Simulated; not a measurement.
## MgBe2 (built on the sites of a database entry of Ba2Cd), mode at q = (0, 0, -0.5) of 205.1i cm⁻¹, pattern of space group no. 64: energy from the parent against largest atomic shift, fitted and tested on a withheld row

System: MgBe2 (built on the sites of a database entry of Ba2Cd), mode at q = (0, 0, -0.5) of 205.1i cm⁻¹, pattern of space group no. 64, 4 Be and 2 Mg in the cell. Cell as run: a = 3.923, b = 3.923, c = 5.103 Å, angles 67.4, 90.0, 90.0°, 6 atoms. From the study “MgBe2 (built on the sites of a database entry of Ba2Cd): following an unstable mode”.

Method: DFT PBEsol, scalar-relativistic, plane waves, PAW. Settings shared by all rows: cutoff 420 eV, Methfessel-Paxton occupations, smearing width 0.15 eV. Each path keeps the symmetry of its pattern, so a lower phase may lie along a pattern not tried. The q mesh stands for a supercell only 5.5 Å across, so branches between the solved wavevectors are rough. The starting cell was built on a prototype and not taken from a measurement, so the phase need not exist.

The table, with one value held back:

| largest atomic shift (Å) | energy from the parent (meV/atom) |
| --- | --- |
| 0 | 0.0 |
| 0.04 | -0.9 |
| 0.08 | -3.3 |
| 0.14 | -8.5 |
| 0.22 | ? |
| 0.32 | -21.5 |
| 0.45 | 0.6 |
| 0.6 | 97.7 |

What energy from the parent should the row at largest atomic shift = 0.22 Å hold? Fit a suitable law to the other rows.

**Law.** Measured from the parent, where it is zero, the energy is expanded in even powers of the amplitude, as for a mode whose two signs are alike. In symbols, E = c2 u² + c4 u⁴ + c6 u⁶, with energy from the parent in meV/atom.

**Fit.** Least squares on 6 rows gives c2 = -469.069, c4 = 2688.51 and c6 = -1754.89.

| largest atomic shift (Å) | computed | fit | computed − fit |
| --- | --- | --- | --- |
| 0.04 | -0.9 | -0.74 | -0.16 |
| 0.08 | -3.3 | -2.89 | -0.41 |
| 0.14 | -8.5 | -8.17 | -0.33 |
| 0.32 | -21.5 | -21.73 | 0.23 |
| 0.45 | 0.6 | 0.69 | -0.09 |
| 0.6 | 97.7 | 97.69 | 0.01 |

The quadratic term is negative, so the parent is unstable along this mode; the fit's minimum lies at u = 0.31 Å, 21.8 meV/atom down.

**Prediction.** At largest atomic shift = 0.22 Å the law predicts -16.60 meV/atom. The computed value is -15.5 meV/atom, 1.10 above the prediction. The row lies between fitted rows, so this is an interpolation. The miss is 4.5 times the rms residual of the fit, 0.24.

Wall times in the study that this comes from, which may hold more runs than are used here (PBEsol, MgBe2, cutoff 420 eV), all on 4 threads of Arm Neoverse V2, shared host:

| run | atoms | k-mesh | q-mesh | runs | wall time |
| --- | --- | --- | --- | --- | --- |
| SCF | 3 | 8×8×8 | – | 1 | 0.47 s |
| cell relaxation | 3 | 10×10×10 | – | 1 | 5.3 s |
| cell relaxation | 3 | 18×18×18 | – | 1 | 13 s |
| cell relaxation | 3 | 20×20×20 | – | 1 | 21 s |
| SCF | 3 | 20×20×20 | – | 1 | 3 s |
| DFPT phonons | 3 | 20×20×20 | – | 1 | 61 s |
| DFPT phonons | 3 | 20×20×20 | 2×2×2 | 1 | 5.4 min |
| SCF | 6 | 8×8×8 | – | 8 | 1.8 to 2 s each |

[Hosts, paths, dates, database ids (printed as entryN), source tags and the programs' standing remarks are cut or masked in the printed files.]
